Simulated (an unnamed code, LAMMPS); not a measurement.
# Electronic structure of glassy 75SiO2-10Al2O3-5Li2O-5CaO-5Cr2O3 (mol %) (130 atoms), part 2 of 2

What does DFT give for glassy 75SiO2-10Al2O3-5Li2O-5CaO-5Cr2O3 (mol %) (130 atoms) as built?

unnamed code; Kohn-Sham DFT, LDA, PAW (set soft_2), plane waves.

The cell: 30 Si, 8 Al, 4 Li, 2 Ca, 4 Cr and 82 O. The quench rate of 300 K/ps is orders of magnitude faster than experiment. The starting topology of bonds comes from the classical model. Without a Hubbard term or exact exchange, open shells on Cr are likely too delocalised. Sampling is at Γ alone, for a cell whose shortest periodic width is 12 Å.

So far. Step 3 (Plane-wave single point): The stored curve holds about 680 of the 724 electrons; the rest, give or take the few that broadening carries across the Fermi level, lie in deeper levels below its range.

### Step 3. Plane-wave single point (continued)

Spin density in the ac plane at fractional y = 0.070, with atoms of Si and Al and Li and O within 0.2 Å of it.

Values in units of 1e-2 e/Å³, 13 rows by 16 columns, each cell a mean:
```
 0.0  0.0  0.0  0.0  0.0  0.0  0.0  0.0  0.0  0.0  0.0  0.0  0.0  0.0  0.0  0.0
 0.0  0.0  0.0  0.0  0.0  0.0  0.0  0.0  0.0  0.0  0.0  0.0  0.0  0.0  0.0  0.0
 0.0  0.0  0.0  0.0  0.0  0.0  0.0  0.0  0.0  0.0  0.0  0.0  0.0 -0.1  0.0  0.0
 0.1  0.0  0.0  0.0  0.0  0.0  0.0  0.0  0.0  0.0  0.0  0.0  0.2  0.4  0.3  0.0
 0.2  0.2  0.0  0.0  0.0  0.0  0.0  0.0  0.0  0.0  0.0  0.0  0.4  1.0  0.2  0.1
 0.1  0.1  0.0  0.0  0.0  0.0  0.1  0.0  0.1  0.0  0.0  0.4  4.2  4.8  1.3  0.2
 0.1  0.0  0.0  0.0  0.0  0.0  0.0  0.0  0.1  0.1  0.0  0.6  3.1  2.5  1.4  0.5
 0.1  0.0  0.0  0.0  0.0  0.0  0.0  0.0  0.1  0.1  0.0 -0.1 -0.5 -2.4  0.0  0.4
 0.4  0.3  0.1  0.0  0.0  0.0  0.0  0.3  0.0  0.0  0.0  0.0  0.1  0.1  0.0  0.0
 0.2  0.1  0.0  0.0  0.0  0.0  0.0  0.0  0.0  0.0  0.0  0.0  0.0  0.0  0.0  0.2
 0.0  0.0  0.0  0.0  0.0  0.0  0.0  0.0  0.0  0.0  0.0  0.0  0.0  0.0  0.0  0.0
-0.1 -0.1  0.0  0.0  0.0  0.0  0.0  0.0  0.0  0.0  0.0  0.0  0.0  0.0  0.0  0.0
 0.0  0.0  0.0  0.0  0.0  0.0  0.0  0.0  0.0  0.0  0.0  0.0  0.0  0.0  0.0  0.0
```
Columns run along a (11.8 Å), rows up along c (11.8 Å). Atoms in or near the plane, at fractional coordinates: Si at (0.98, 0.21), Si at (0.27, 0.60), Al at (0.71, 0.21), Li at (0.27, 0.34), O at (0.68, 0.05), O at (0.40, 0.57), O at (0.60, 0.73).

Valence density in the ac plane at fractional y = 0.070, with atoms of Si and Al and Li and O within 0.2 Å of it. It is the smooth field of the valence electrons, not physical close to the nuclei.

Values in e/Å³, 13 rows by 16 columns, each cell a mean:
```
0.0 0.0 0.0 0.2 0.3 0.1 0.1 0.1 0.0 0.0 0.2 0.3 0.2 0.3 0.1 0.0
0.1 0.0 0.0 0.0 0.1 0.1 0.1 0.2 0.1 0.1 0.1 0.0 0.1 0.4 0.2 0.1
2.6 0.5 0.1 0.1 0.0 0.0 0.0 0.1 0.2 1.1 0.5 0.1 0.1 0.1 0.2 0.9
1.9 0.5 0.3 0.5 0.2 0.0 0.0 0.0 0.6 4.6 1.9 0.1 0.3 0.8 0.3 0.6
0.2 0.1 0.2 0.5 0.3 0.3 0.6 0.2 0.1 0.4 0.2 0.1 0.4 0.9 0.2 0.1
0.1 0.1 0.2 0.6 0.3 1.4 4.8 1.2 0.2 0.2 0.1 0.0 0.1 0.2 0.1 0.1
0.0 0.1 0.9 2.4 0.5 0.3 0.9 0.5 0.3 0.4 0.1 0.1 0.6 0.6 0.1 0.0
0.1 0.0 0.2 0.5 0.2 0.1 0.5 1.2 0.4 0.1 0.0 0.1 1.3 1.2 0.1 0.0
0.4 0.2 0.0 0.3 3.6 0.3 1.3 3.2 0.5 0.1 0.1 0.1 0.2 0.2 0.1 0.2
0.5 0.2 0.0 0.0 0.1 0.0 0.2 0.3 0.1 0.2 0.3 0.1 0.1 0.3 0.3 0.3
0.6 0.5 0.1 0.0 0.0 0.0 0.1 0.1 0.1 0.1 0.2 0.1 0.3 1.6 1.2 0.3
2.7 3.0 0.3 0.0 0.0 0.0 0.1 0.1 0.0 0.1 1.1 1.4 0.2 0.3 0.2 0.3
0.5 0.6 0.1 0.2 0.2 0.1 0.1 0.0 0.0 0.2 3.0 3.7 0.3 0.0 0.0 0.1
```
Columns run along a (11.8 Å), rows up along c (11.8 Å). Atoms in or near the plane, at fractional coordinates: Si at (0.98, 0.21), Si at (0.27, 0.60), Al at (0.71, 0.21), Li at (0.27, 0.34), O at (0.68, 0.05), O at (0.40, 0.57), O at (0.60, 0.73).

Mean Löwdin charges: Al +1.29, Ca +1.79, Cr +1.29, Li +0.80, O -0.79, Si +1.72 e (they miss 1.2 % of the electrons, so they add up to more than the cell's charge). The cell holds a total moment of 12.0 μB; no search proves this magnetic order the lowest. Within 0.4 eV of the Fermi level the largest share is Cr d (73 % of the projected weight).

### Step 4. Local order

Bonds and neighbours are counted at the geometry of the runs.

Density 2.70 g/cm³, 12.71 Å³ an atom.

Pair distribution functions g(r), in bins of 0.2 Å:

```tsv
r (Å)	total	O-O	O-Si	O-Al	O-Cr	O-Li	O-Ca
1.50	1.51	0.00	5.20	0.00	0.00	0.00	0.00
1.70	2.79	0.00	7.18	8.99	0.00	0.00	0.00
1.90	0.35	0.00	0.00	1.14	4.22	2.62	0.00
2.10	0.33	0.00	0.00	0.24	4.67	3.26	0.00
2.30	0.10	0.00	0.00	0.19	1.15	0.76	0.71
2.50	1.19	2.75	0.00	0.00	0.30	0.34	3.23
2.70	1.41	3.17	0.04	0.14	0.28	0.56	0.00
2.90	0.96	1.39	0.22	0.95	0.00	0.47	1.49
3.10	1.02	0.83	0.27	0.83	0.20	0.83	1.26
3.30	0.78	0.59	0.91	0.72	0.90	0.37	0.36
3.50	0.86	0.70	1.16	1.12	0.97	0.64	0.98
3.70	0.95	0.56	1.39	1.40	0.73	1.75	0.29
3.90	0.99	0.66	1.63	1.05	1.05	0.92	1.29
4.10	1.25	0.67	1.99	1.25	2.42	1.90	0.70
4.30	1.15	0.85	1.36	1.79	1.31	1.08	1.96
4.50	1.00	1.04	0.82	1.04	1.19	1.19	1.58
4.70	1.10	1.28	0.90	0.72	1.36	1.28	0.55
4.90	0.97	1.34	0.61	0.58	0.75	1.01	1.16
5.10	0.98	1.41	0.51	0.74	0.54	0.31	1.23
5.30	1.02	1.19	0.87	0.64	1.13	0.85	0.85
5.50	0.93	0.91	1.02	0.59	0.27	0.80	0.78
5.70	0.94	0.85	0.99	1.24	0.75	0.99	1.00
```

Bonds by pair of elements; cutoffs follow the first minimum of g(r), held within bounds set by covalent radii, and pairs that aren't listed don't count as bonded:

```tsv
pair A-B	cutoff (Å)	bonds	mean length (Å)	spread (Å)	shortest (Å)	B about A	A about B
O-Si	2.08	120	1.61	0.036	1.53	1.46	4
O-Al	2.19	32	1.76	0.069	1.69	0.39	4
O-Cr	2.48	21	2.06	0.125	1.89	0.256	5.25
O-Li	2.33	13	2.04	0.093	1.9	0.159	3.25
O-Ca	2.83	8	2.56	0.163	2.37	0.098	4
```

The cutoff for O-Li falls short of the minimum of g(r), so counts run low and odd coordinations can be artefacts.

How many atoms have how many bonded neighbours:

```tsv
element	mean	2	3	4	5	6
Al	4	0	0	8	0	0
Ca	4	0	0	2	0	0
Cr	5.25	0	0	1	1	2
Li	3.25	0	3	1	0	0
O	2.37	54	26	2	0	0
Si	4	0	0	30	0	0
```

Bond angles, per cent of each kind in bins of 5°:

```tsv
angle (°)	O-Si-O	O-Al-O	O-Cr-O	Si-O-Si	Al-O-Si
70–75	0.0	0.0	4.3	0.0	0.0
75–80	0.0	0.0	4.3	0.0	0.0
80–85	0.0	0.0	15.2	0.0	0.0
85–90	0.0	2.1	10.9	0.0	0.0
90–95	0.0	10.4	19.6	0.0	0.0
95–100	2.8	14.6	13.0	0.0	0.0
100–105	26.7	20.8	4.3	0.0	7.4
105–110	28.3	8.3	0.0	0.0	3.7
110–115	21.7	16.7	8.7	2.3	3.7
115–120	16.1	4.2	0.0	0.0	14.8
120–125	2.8	8.3	0.0	4.7	18.5
125–130	1.1	6.2	0.0	7.0	11.1
130–135	0.6	4.2	0.0	2.3	3.7
135–140	0.0	0.0	0.0	16.3	14.8
140–145	0.0	4.2	2.2	9.3	3.7
145–150	0.0	0.0	0.0	4.7	7.4
150–155	0.0	0.0	2.2	16.3	0.0
155–160	0.0	0.0	2.2	9.3	3.7
160–165	0.0	0.0	2.2	9.3	3.7
165–170	0.0	0.0	6.5	14.0	0.0
170–175	0.0	0.0	4.3	2.3	3.7
175–180	0.0	0.0	0.0	2.3	0.0
```

Bond angles (no mean is given where the spread exceeds 20°):

```tsv
angle	count	mean (°)	spread (°)
O-Si-O	180	109	6.3
O-Al-O	48	109	13.3
O-Cr-O	46	-	-
Si-O-Si	43	149	15.3
Al-O-Si	27	129	17.2
```

Oxygen atoms by the number of network formers (Si, P, Ge, B, Al, As, Ga) bound to them:

```tsv
network formers bound to O	O atoms	per cent
0	1	1.2
1	13	15.9
2	65	79.3
3	3	3.7
```

Network units: each former by its oxygen neighbours and how many of them bridge to another former:

```tsv
former	O neighbours	bridging O	atoms
Si	4	3	12
Si	4	4	18
Al	4	3	1
Al	4	4	7
```

Bond length by coordination (bonds to H left out):

```tsv
element	coordination	atoms	mean bond length (Å)
Cr	4	1	1.96
Cr	5	1	2.02
Cr	6	2	2.11
Li	3	3	2.01
Li	4	1	2.10
O	2	54	1.64
O	3	26	1.88
O	4	2	1.97
```

Rings of the network by King's shortest-path rule, up to 12 atoms, one path for each pair of neighbours; H, halogens, alkali and alkaline-earth atoms are left out, and the last column divides by all other atoms, bonded or not:

```tsv
ring size (atoms)	rings	per network atom
4	4	0.032
6	7	0.056
8	25	0.202
10	26	0.21
12	33	0.266
```

First main peaks of g(r), for some of the pairs, lie near 2.6 Å (O-O), 1.6 Å (O-Si), 1.8 Å (O-Al), 2.0 Å (O-Cr), 2.0 Å (O-Li) and 2.5 Å (O-Ca). The O-Si-O angle averages 109° with a spread of 6°. Counting bonds to Si and Al alone, not to Cr, 79 % of the oxygens join two of these atoms and 16 % one; 4 % join three; 1 % join none. The commonest Si unit has 4 oxygens, 4 of them shared with other formers (18 of 30 atoms). Rings of 12 atoms are the most common (35 % of those counted); sizes run from 4 to 12, where the search stops.

The surroundings of Ca44, one of the 2 Ca atoms, nearest first, numbered as they follow in the input and with coordinates relative to it.

```tsv
atom	x	y	z	distance (Å)	bonds	Löwdin charge (e)	moment (μB)	Fx	Fy	Fz (eV/Å)
Ca44	0.00	0.00	0.00	0.00	4	1.79	0.00	0.28	0.05	1.33
O90	-0.59	0.98	2.12	2.41	3	-0.90	-0.02	1.50	-0.24	-1.17
O56	2.16	-0.01	1.21	2.48	3	-0.84	0.00	-1.20	1.84	0.44
O77	1.49	-2.12	0.04	2.59	3	-0.84	0.00	0.22	1.14	-0.15
O86	-0.95	2.06	-1.65	2.81	3	-0.81	0.00	0.67	-0.84	0.49
Si5	2.78	-1.40	0.85	3.22	4	1.72	0.00	-0.02	-2.07	-0.17
O119	-2.94	0.28	-1.57	3.35	2	-0.77	0.00	0.80	-0.50	-0.53
Cr48	1.58	1.13	2.81	3.41	6	1.30	2.37	-0.97	-1.59	1.60
O76	-0.84	-2.06	-2.61	3.43	2	-0.81	0.02	2.91	0.20	0.45
O118	-1.65	-2.77	1.39	3.51	2	-0.83	0.00	-0.54	0.66	-0.53
O70	1.11	3.29	-0.79	3.56	2	-0.77	0.00	-0.18	-0.73	0.31
Si28	-2.54	1.79	-1.89	3.64	4	1.75	0.00	-0.39	1.19	-0.05
```

The column of bonds counts only the pairs O-Si within 2.08 Å, O-Al within 2.19 Å, O-Cr within 2.48 Å, O-Li within 2.33 Å, O-Ca within 2.83 Å; other neighbours, such as metal atoms beside each other in a compound, aren't counted, and periodic images can show an atom twice.

### Step 5. Summary of results

- free energy per atom: -659.0220 eV/atom
- pressure: -0.8944 GPa
- r.m.s. force component: 0.7596 eV/Å
- gap (highest filled to lowest empty level): 0.2327 eV
- wall time of the 1 DFT run: 2.5 min

What this shows: Between filled and empty levels lie 0.233 eV (at Γ alone); a local or semilocal functional tends to put such gaps too low. In a disordered cell it changes from sample to sample, and tail or defect levels can set it. The cell holds a total moment of 12.0 μB; no search proves this magnetic order the lowest.

Caveats: The geometry was minimised with a classical potential after classical dynamics and isn't relaxed at this level: its force components are 0.76 eV/Å r.m.s. The run was spin polarised, started with 4 parallel moments, ending at 12.0 μB in the cell; that starting order needn't be the real material's, and it bears on forces, charges and levels. With open d shells in the cell, the gap can be one between d levels of these ions, not the gap of the host.

Measured cost of this study's runs, whether or not they are used above (Li2CaAl4Cr2Si15O41, 130 atoms), on shared hosts:

| program | run | level | k-mesh | cutoff | hardware | wall time |
| --- | --- | --- | --- | --- | --- | --- |
| unnamed code | SCF and DOS | LDA, spin-polarised | 1×1×1 | 420 eV | 8 threads of Arm Neoverse N1 | 2.5 min |

[Logs are printed without paths, hosts, clocks, repeated set-up lines and the standing remarks that a program may print on its own settings, such as how far it seeks lower states.]

[Hosts, paths, dates, database ids (printed as entryN), source tags and the programs' standing remarks are cut or masked in the printed files.]
